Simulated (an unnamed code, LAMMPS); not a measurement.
# Molecular dynamics of glassy 55SiO2-18B2O3-14Na2O-14CaO (mol %) (71 atoms), part 3 of 3

Aim: follow glassy 55SiO2-18B2O3-14Na2O-14CaO (mol %) (71 atoms) for a short time with forces from DFT, then look at structure and electrons in the last frame.

unnamed code; Kohn-Sham DFT, r2SCAN, PAW (set soft_2), plane waves.

The cell: 12 Si, 8 B, 6 Na, 3 Ca and 42 O. The quench rate of 10 K/ps is many orders above laboratory rates. The starting topology of bonds comes from the classical model. Only the Γ point is sampled, in a cell whose shortest periodic width is 10 Å.

So far, density (g/cm³): step 5 (local order late in the run) 2.60.

**6. Single point at the last frame**

The last frame is solved again with fuller output, to read the electronic structure of a thermally displaced geometry.

The input, input.yaml:

```yaml
crystal:
  lattice:
    - [9.52359, 0.0, 0.0]
    - [0.0, 9.52359, 0.0]
    - [0.0, 0.0, 9.52359]
  atoms:
    - { symbol: Si, position: [0.25532, 0.0322, 0.05083] }
    - { symbol: Si, position: [0.2077, 0.1504, 0.59243] }
    - { symbol: Si, position: [0.87109, 0.55808, 0.58306] }
    - { symbol: Si, position: [0.40848, 0.24579, 0.8502] }
    - { symbol: Si, position: [0.17471, 0.47034, 0.58203] }
    - { symbol: Si, position: [0.9631, 0.77986, 0.94076] }
    - { symbol: Si, position: [0.44329, 0.57416, 0.84806] }
    - { symbol: Si, position: [0.81206, 0.52967, 0.26534] }
    - { symbol: Si, position: [0.84709, 0.09172, 0.43584] }
    - { symbol: Si, position: [0.21825, 0.50346, 0.1816] }
    - { symbol: Si, position: [0.52338, 0.63513, 0.26594] }
    - { symbol: Si, position: [0.02804, 0.75619, 0.24921] }
    - { symbol: B, position: [0.16968, 0.56982, 0.88791] }
    - { symbol: B, position: [0.0538, 0.027, 0.8429] }
    - { symbol: B, position: [0.76215, 0.85191, 0.5839] }
    - { symbol: B, position: [0.67624, 0.12569, 0.18718] }
    - { symbol: B, position: [0.43661, 0.59042, 0.5469] }
    - { symbol: B, position: [0.51585, 0.90986, 0.10865] }
    - { symbol: B, position: [0.12772, 0.01618, 0.33854] }
    - { symbol: B, position: [0.67041, 0.75233, 0.95613] }
    - { symbol: Na, position: [0.35449, 0.26191, 0.2898] }
    - { symbol: Na, position: [0.03737, 0.82216, 0.58311] }
    - { symbol: Na, position: [0.70098, 0.38347, 0.97375] }
    - { symbol: Na, position: [0.66193, 0.30233, 0.60907] }
    - { symbol: Na, position: [0.5509, 0.9257, 0.40318] }
    - { symbol: Na, position: [0.43145, 0.90715, 0.80344] }
    - { symbol: Ca, position: [0.99248, 0.23294, 0.13431] }
    - { symbol: Ca, position: [0.7418, 0.04458, 0.82343] }
    - { symbol: Ca, position: [0.0039, 0.29232, 0.74829] }
    - { symbol: O, position: [0.87757, 0.68552, 0.28408] }
    - { symbol: O, position: [0.45232, 0.40712, 0.88125] }
    - { symbol: O, position: [0.17283, 0.36029, 0.2522] }
    - { symbol: O, position: [0.37646, 0.91597, 0.06129] }
    - { symbol: O, position: [0.0095, 0.82821, 0.09721] }
    - { symbol: O, position: [0.64949, 0.5396, 0.2202] }
    - { symbol: O, position: [0.6246, 0.88792, 0.98428] }
    - { symbol: O, position: [0.29869, 0.65791, 0.8594] }
    - { symbol: O, position: [0.17263, 0.05453, 0.19253] }
    - { symbol: O, position: [0.82083, 0.71792, 0.61955] }
    - { symbol: O, position: [0.72714, 0.15446, 0.3215] }
    - { symbol: O, position: [0.23866, 0.07097, 0.44246] }
    - { symbol: O, position: [0.8402, 0.15646, 0.59076] }
    - { symbol: O, position: [0.9835, 0.14175, 0.91466] }
    - { symbol: O, position: [0.80075, 0.4871, 0.43586] }
    - { symbol: O, position: [0.03982, 0.57202, 0.5463] }
    - { symbol: O, position: [0.56169, 0.0276, 0.19167] }
    - { symbol: O, position: [0.81681, 0.91775, 0.46461] }
    - { symbol: O, position: [0.85456, 0.44266, 0.6955] }
    - { symbol: O, position: [0.54821, 0.16111, 0.82531] }
    - { symbol: O, position: [0.19306, 0.45599, 0.75058] }
    - { symbol: O, position: [0.65735, 0.90826, 0.65569] }
    - { symbol: O, position: [0.88385, 0.4325, 0.15335] }
    - { symbol: O, position: [0.80865, 0.71412, 0.94456] }
    - { symbol: O, position: [0.95557, 0.90873, 0.82971] }
    - { symbol: O, position: [0.18116, 0.97094, 0.91362] }
    - { symbol: O, position: [0.09465, 0.06027, 0.68188] }
    - { symbol: O, position: [0.51154, 0.64887, 0.43925] }
    - { symbol: O, position: [0.4969, 0.58917, 0.68329] }
    - { symbol: O, position: [0.20109, 0.47192, 0.00606] }
    - { symbol: O, position: [0.56666, 0.65437, 0.93139] }
    - { symbol: O, position: [0.52417, 0.79363, 0.21112] }
    - { symbol: O, position: [0.10065, 0.87043, 0.35208] }
    - { symbol: O, position: [0.72989, 0.16518, 0.0612] }
    - { symbol: O, position: [0.13789, 0.30222, 0.54451] }
    - { symbol: O, position: [0.05187, 0.65322, 0.86809] }
    - { symbol: O, position: [0.3969, 0.53135, 0.21004] }
    - { symbol: O, position: [0.14503, 0.64013, 0.24258] }
    - { symbol: O, position: [0.32747, 0.18726, 0.99099] }
    - { symbol: O, position: [0.32076, 0.51637, 0.5133] }
    - { symbol: O, position: [0.98895, 0.10336, 0.34973] }
    - { symbol: O, position: [0.33196, 0.20556, 0.6924] }
kpoints:
  mp_grid: { grid: [1, 1, 1] }
hamiltonian:
  xc: r2scan
scf:
  occupations: { method: fixed }
output:
  forces: true
  stress: true
  populations: true
  dos:
    method: { smearing: { sigma: 0.15 } }
    de: 0.1
    projected: { site_lists: { B: [B], Ca: [Ca], Na: [Na], O: [O], Si: [Si] } }
  eigenvalues: true
  write_density: true
  write_potential: true
  volumetric_format: npy
```

On the command line:

```bash
dft run input.yaml --threads 4 --pin off --max-ram 8192MiB --backend cpu --events-out ev --progress --plain --runs-dir out
```

Numbers of over 12 decimals in the logs are rounded to 6 here.

The program printed:

```text
[...]
Crystal: 71 atoms, lattice volume = 863.778 Å³
Basis set: ecut = 500 eV, 21975 PW (Γ), exchange–correlation on 288×288×288 points (64 copies of the dense FFT grid, shifted against one another)
Bands: 275, of which v1, the nominal top of the filled ones, is band 204 counted from 1 (203 counted from 0)
Symmetry: 1 space group operations
[...]
k-points: 1
[...]
SCF iter   1: F=—  HF=-47278.113700 eV  |F-HF|=—  |Δ(HF+E_count)|=         —  Δρ=9.32e-3  dr2=7.45e-1  dr2_τ=5.91e0  ethr=1.77e-3  ⟨swp⟩=5.0  Hψ=978  notcnv=0  defer=69
[...]
SCF iter  10: F=-47280.172216 eV  HF=-47280.172216 eV  |F-HF|=1.82e-10  |Δ(HF+E_count)|=   1.15e-7  Δρ=2.06e-6  dr2=3.12e-8  dr2_τ=4.29e-9  ethr=2.45e-11  ⟨swp⟩=24.0  Hψ=2859  notcnv=0
SCF 1 converged in 10 iterations: F = -47280.172216 eV  dr2 = 3.12e-8
[...]
SCF converged after 10 iterations
Free energy (F): -47280.172216 eV
[...]
Internal energy: -47280.172216 eV  (E = F + TS)
E sigma→0 (E₀):  -47280.172216 eV
Fermi energy:    4.069922 eV
[...]
--- Forces (eV/Å), atoms counted from 1 ---
  atom   1  Si     2.25415296     0.53031862    -1.72914010
  atom   2  Si    -0.71391828     0.19576379    -1.05242365
  atom   3  Si    -0.78914079     0.04314394    -2.34031510
  atom   4  Si     0.08790871    -1.59205534     0.00935951
  atom   5  Si    -1.03629773    -1.10268032     0.96080663
  atom   6  Si     0.79690250    -0.85414427    -0.36681608
  atom   7  Si     0.37720832     0.03921742    -0.98155577
  atom   8  Si     0.69358363    -0.94453370     1.32187327
  atom   9  Si    -1.52579190    -0.49718784     1.32783868
  atom  10  Si     1.74145083    -1.60345089    -1.63882990
  atom  11  Si    -3.15242742    -0.19325035    -0.56325255
  atom  12  Si    -0.50611622     0.26271417    -0.60223803
  atom  13  B      2.72519067    -0.86203548    -0.48238868
  atom  14  B      0.44274750     0.07124845     0.81688784
[...]
atom  70  O      2.20946799    -0.83298457    -0.33092866
  atom  71  O      0.42155272    -0.06154778     0.76353152
  max |Σ_I F_I| component: 1.97e-4 eV/Å
--- Stress (GPa, compression-positive) ---
        2.652171      -1.994686      -0.526082
       -1.994686       0.416287      -0.860207
       -0.526079      -0.860212      -4.634922
  P = ⅓ Tr σ = -0.5222 GPa (-5.222 kbar)
--- Band table (eV) ---
[...]
--- Löwdin populations: 71 sites ---
  site symbol       q [e]
     0     Si      2.2307
     1     Si      2.2754
     2     Si      2.2403
[...]
70      O      6.8301
  spilling = 0.010754 (of n_electrons = 408.000000)
```

Wall time 35 s (4 threads of Arm Neoverse V1, shared host); peak memory 2.2 GiB.

The run gave:

```yaml
free_energy: -47280.1722 eV
free_energy_per_atom: -665.9179 eV/atom
scf_cycles: 10
pressure: -0.5222 GPa
r_m_s_force_component: 0.89 eV/Å
longest_force: 3.208 eV/Å
fermi_energy: 4.07 eV
spacing_of_highest_filled_and_lowest_empty_level: 3.752 eV
spilling_of_the_projection: 0.01075
```

Neighbours are counted within 2.12 Å (O-Si), 1.83 Å (O-B), 3.02 Å (O-Na), 2.83 Å (O-Ca), the cutoffs taken from the dynamics.

Length of the force by element and coordination:

| element | coordination | atoms | mean length of the force (eV/Å) | spread | least | most |
| --- | --- | --- | --- | --- | --- | --- |
| B | all | 8 | 1.75 | 0.903 | 0.649 | 3.19 |
| B | 3 | 4 | 1.84 | 0.996 | 0.649 | 3.19 |
| B | 4 | 4 | 1.66 | 0.789 | 0.932 | 2.90 |
| Ca | all | 3 | 0.864 | 0.365 | 0.538 | 1.37 |
| Ca | 6 | 2 | 0.609 | 0.0712 | 0.538 | 0.680 |
| Ca | 7 | 1 | 1.37 | 0 | 1.37 | 1.37 |
| Na | all | 6 | 0.558 | 0.297 | 0.327 | 1.21 |
| Na | 4 | 1 | 0.393 | 0 | 0.393 | 0.393 |
| Na | 5 | 1 | 1.21 | 0 | 1.21 | 1.21 |
| Na | 6 | 3 | 0.473 | 0.0425 | 0.423 | 0.527 |
| Na | 7 | 1 | 0.327 | 0 | 0.327 | 0.327 |
| O | all | 42 | 1.22 | 0.662 | 0.316 | 2.79 |
| O | 2 | 9 | 1.44 | 0.774 | 0.622 | 2.79 |
| O | 3 | 22 | 1.25 | 0.639 | 0.324 | 2.42 |
| O | 4 | 10 | 1.02 | 0.553 | 0.316 | 2.24 |
| O | 5 | 1 | 0.850 | 0 | 0.850 | 0.850 |
| Si | all | 12 | 1.92 | 0.754 | 0.829 | 3.21 |

Löwdin charges by element and coordination (they lack the spilled electrons, 0.062 e an atom on average):

| element | coordination | atoms | mean charge (e) | spread | least | most |
| --- | --- | --- | --- | --- | --- | --- |
| B | all | 8 | 0.632 | 0.0446 | 0.567 | 0.680 |
| B | 3 | 4 | 0.631 | 0.0492 | 0.580 | 0.680 |
| B | 4 | 4 | 0.634 | 0.0394 | 0.567 | 0.666 |
| Ca | all | 3 | 1.79 | 0.0148 | 1.77 | 1.81 |
| Ca | 6 | 2 | 1.80 | 0.0112 | 1.79 | 1.81 |
| Ca | 7 | 1 | 1.77 | 0 | 1.77 | 1.77 |
| Na | all | 6 | 0.837 | 0.0133 | 0.820 | 0.860 |
| Na | 4 | 1 | 0.826 | 0 | 0.826 | 0.826 |
| Na | 5 | 1 | 0.846 | 0 | 0.846 | 0.846 |
| Na | 6 | 3 | 0.839 | 0.0163 | 0.820 | 0.860 |
| Na | 7 | 1 | 0.831 | 0 | 0.831 | 0.831 |
| O | all | 42 | -0.77 | 0.128 | -1.05 | -0.557 |
| O | 2 | 9 | -0.721 | 0.0969 | -0.831 | -0.609 |
| O | 3 | 22 | -0.782 | 0.124 | -1.03 | -0.557 |
| O | 4 | 10 | -0.760 | 0.125 | -1.02 | -0.580 |
| O | 5 | 1 | -1.05 | 0 | -1.05 | -1.05 |
| Si | all | 12 | 1.77 | 0.039 | 1.72 | 1.84 |

Density of states as counts of states in windows of 1 eV (from the Fermi level), total and the larger projections:

| from (eV) | to (eV) | total | O p | Si p |
| --- | --- | --- | --- | --- |
| -10 | -9 | 9.7 | 6.7 | 0.4 |
| -9 | -8 | 12.5 | 9.0 | 1.0 |
| -8 | -7 | 16.8 | 12.3 | 1.8 |
| -7 | -6 | 19.6 | 14.6 | 2.1 |
| -6 | -5 | 18.2 | 14.0 | 1.2 |
| -5 | -4 | 32.6 | 27.1 | 1.7 |
| -4 | -3 | 40.6 | 36.4 | 1.3 |
| -3 | -2 | 42.8 | 40.1 | 0.7 |
| -2 | -1 | 38.2 | 36.3 | 0.5 |
| -1 | 0 | 14.3 | 13.6 | 0.2 |
| 0 | 1 | 0.7 | 0.7 | 0.0 |
| 1 | 3 | 0.0 | 0.0 | 0.0 |
| 3 | 4 | 2.0 | 0.1 | 0.1 |
| 4 | 5 | 1.0 | 0.1 | 0.0 |

With fixed occupations the program's Fermi level is the highest filled level; weight inside the gap is the broadening of levels at its edges.

Between -26 and -10 eV lie 144 more states.

The stored curve holds about 390 of the 408 electrons; the rest, give or take the few that broadening carries across the Fermi level, lie in deeper levels below its range.

The levels nearest the highest filled one (over half full), pooled over k-points and spins:

| level less the highest filled one (eV) | occupation |
| --- | --- |
| -0.831 | 2 |
| -0.758 | 2 |
| -0.675 | 2 |
| -0.494 | 2 |
| -0.380 | 2 |
| 0 | 2 |
| 3.75 | 0 |
| 5.04 | 0 |
| 5.53 | 0 |
| 5.94 | 0 |
| 6.11 | 0 |
| 6.15 | 0 |

Valence density in the ab plane at fractional z = 0.591, with atoms of Si and B and Na and O within 0.2 Å of it. It is the smooth field of the valence electrons, not physical close to the nuclei.

Ten steps, logarithmic in the rise over the least value, from '0' (0 e/Å³) to '9' (15 e/Å³), each cell a mean:
```
011100000000000123322111000
110000000000000135543221000
554100000000000135553321102
997300000000000123443332114
998300000000000011223443215
564100000000000000124665312
111000000000000000024776421
111000000011211000013566421
443210001122332100012344322
665311112233443200001222134
665421233333332100001110134
444311344432221100001222223
222211233321100000001233221
112221222110000000001122211
012343210000000012210111110
024554210000000147851000000
125665211000000169972000000
024554322110000147852122110
012343222221000012212455420
011221123211000000013687631
012221122110000000013687631
123332211100000000012455421
123322111000000000001122110
112211100000000011111111000
```
Columns run along a (9.5 Å), rows up along b (9.5 Å). Atoms in or near the plane, at fractional coordinates: Si at (0.21, 0.15), Si at (0.87, 0.56), Si at (0.17, 0.47), B at (0.76, 0.85), Na at (0.04, 0.82), Na at (0.66, 0.30), O at (0.84, 0.16).

Electrostatic potential energy in the ab plane at fractional z = 0.591, with atoms of Si and B and Na and O within 0.2 Å of it. With pseudopotentials it is smooth inside the atoms' cores, unlike the true potential.

Values in eV, 13 rows by 16 columns, each cell a mean:
```
  6   7   8   8   8   8   8   8   9   9   1   3   1   6   8   7
-25 -14   4   7   8   8   8   8   9   9  -3 -22 -43 -10   5   0
-42 -26   3   7   8   8   8   8   9  10   8  -8 -28 -11   5  -4
  2   4   6   8   8   7   6   7   9  10  10   8 -17 -36  -2   5
  0   4   7   7   7   5  -8 -12   4  10  10   9   0 -21 -15   1
-24 -15  -8  -7   3   2 -16 -24   1   9  10   8  -5 -44 -48 -14
  1 -11 -46 -45  -8   1   4   4   7   8   8   8   2 -19 -23  -2
  6  -4 -30 -28  -1   7   9   8   7   5   3   5   8   7   7   7
  7  -3 -20   0   7   9   9   8   6  -3 -36 -20   6  10  10   8
  7  -1 -17  -6   2   7   9   8   6  -2 -30 -15   6   7   9   8
  8   3 -26 -47 -26   3   8   9   8   6   5   7  -4 -35 -11  10
  9   3 -21 -41 -21   3   8   9   9   9   9  10   3 -20  -3  10
  9   7   4   1   3   7   8   8   9  10  10  10   9   9   9  10
```
Columns run along a (9.5 Å; values clipped at the 3rd and 97th percentile), rows up along b (9.5 Å). Atoms in or near the plane, at fractional coordinates: Si at (0.21, 0.15), Si at (0.87, 0.56), Si at (0.17, 0.47), B at (0.76, 0.85), Na at (0.04, 0.82), Na at (0.66, 0.30), O at (0.84, 0.16).

Mean Löwdin charges: B +0.63, Ca +1.79, Na +0.84, O -0.77, Si +1.77 e (they miss 1.1 % of the electrons, so they add up to more than the cell's charge).

Local excerpt of 10 atoms (numbers count through the whole input) about Ca29, one of the 3 Ca atoms; x, y, z are measured from there.

| atom | x | y | z | distance (Å) | bonds | Löwdin charge (e) | Fx | Fy | Fz (eV/Å) |
| --- | --- | --- | --- | --- | --- | --- | --- | --- | --- |
| Ca29 | 0.00 | 0.00 | 0.00 | 0.00 | 6 | 1.81 | -0.49 | -0.14 | 0.17 |
| O48 | -1.42 | 1.43 | -0.50 | 2.08 | 3 | -1.03 | -1.72 | -0.17 | 1.70 |
| O43 | -0.19 | -1.43 | 1.58 | 2.15 | 4 | -0.93 | 0.94 | -0.95 | -1.16 |
| O64 | 1.28 | 0.09 | -1.94 | 2.32 | 3 | -0.85 | -0.05 | 0.98 | -0.16 |
| O50 | 1.80 | 1.56 | 0.02 | 2.38 | 3 | -0.80 | -1.40 | 0.87 | 0.83 |
| O56 | 0.86 | -2.21 | -0.63 | 2.46 | 4 | -0.76 | 0.40 | -0.06 | 0.89 |
| O42 | -1.56 | -1.29 | -1.50 | 2.52 | 4 | -1.02 | -0.39 | 0.34 | -0.34 |
| B14 | 0.48 | -2.53 | 0.90 | 2.72 | 4 | 0.57 | 0.44 | 0.07 | 0.82 |
| Si2 | 1.94 | -1.35 | -1.48 | 2.79 | 4 | 1.72 | -0.71 | 0.20 | -1.05 |
| Si5 | 1.63 | 1.70 | -1.58 | 2.83 | 4 | 1.78 | -1.04 | -1.10 | 0.96 |

The column of bonds counts only the pairs O-Si within 2.12 Å, O-B within 1.83 Å, O-Na within 3.02 Å, O-Ca within 2.83 Å; other neighbours, such as metal atoms beside each other in a compound, aren't counted, and periodic images can show an atom twice.

**7. Summary of results**

```json
{
  "mean temperature, second half": "603.7 K",
  "temperature swing, second half": "53.41 K",
  "mean pressure, second half": "0.2771 GPa",
  "slope of the conserved energy against time, by least squares": "-0.2322 meV/atom/ps",
  "free energy per atom": "-665.9179 eV/atom",
  "pressure": "-0.5222 GPa",
  "r.m.s. force component": "0.89 eV/Å",
  "gap (highest filled to lowest empty level)": "3.752 eV",
  "wall time of the 3 DFT runs": "44 min"
}
```

Over the second half of 180 fs the temperature averages 604 K with swings of 53 K r.m.s. The conserved energy stays within 0.15 meV/atom, peak to peak. The count of bonds goes from 129 in the first frame to 129 in the last, by one set of cutoffs: 13 pairs passed out of them and 13 came within. The run spans 0.18 ps, too short for its means to be equilibrium values. By these cutoffs 50 % of B atoms have 3 and as many 4, 67 % of Ca atoms have 6, 50 % of Na atoms have 6 and 52 % of O atoms have 3 bonded neighbours. 81 % of the oxygens bridge two formers (Si and B) and 19 % are non-bridging. The highest filled and lowest empty levels differ by 3.75 eV (at Γ alone); a semilocal functional tends to put such gaps too low. In a disordered cell it changes from sample to sample, and tail or defect levels can set it.

What to keep in mind: The network of bonds at the start is that of the classical potential that made the cell; in DFT 13 of its 129 bonded pairs passed out of the cutoffs and 13 came within them. The stress is far from hydrostatic: its diagonal is 2.7, 0.4, -4.6 GPa, compression counted positive. The pressure of a single frame lacks the kinetic term, about 0.69 GPa here.

[Logs are printed without paths, hosts, clocks, repeated set-up lines and the standing remarks that a program may print on its own settings, such as how far it seeks lower states.]

[Hosts, paths, dates, database ids (printed as entryN), source tags and the programs' standing remarks are cut or masked in the printed files.]
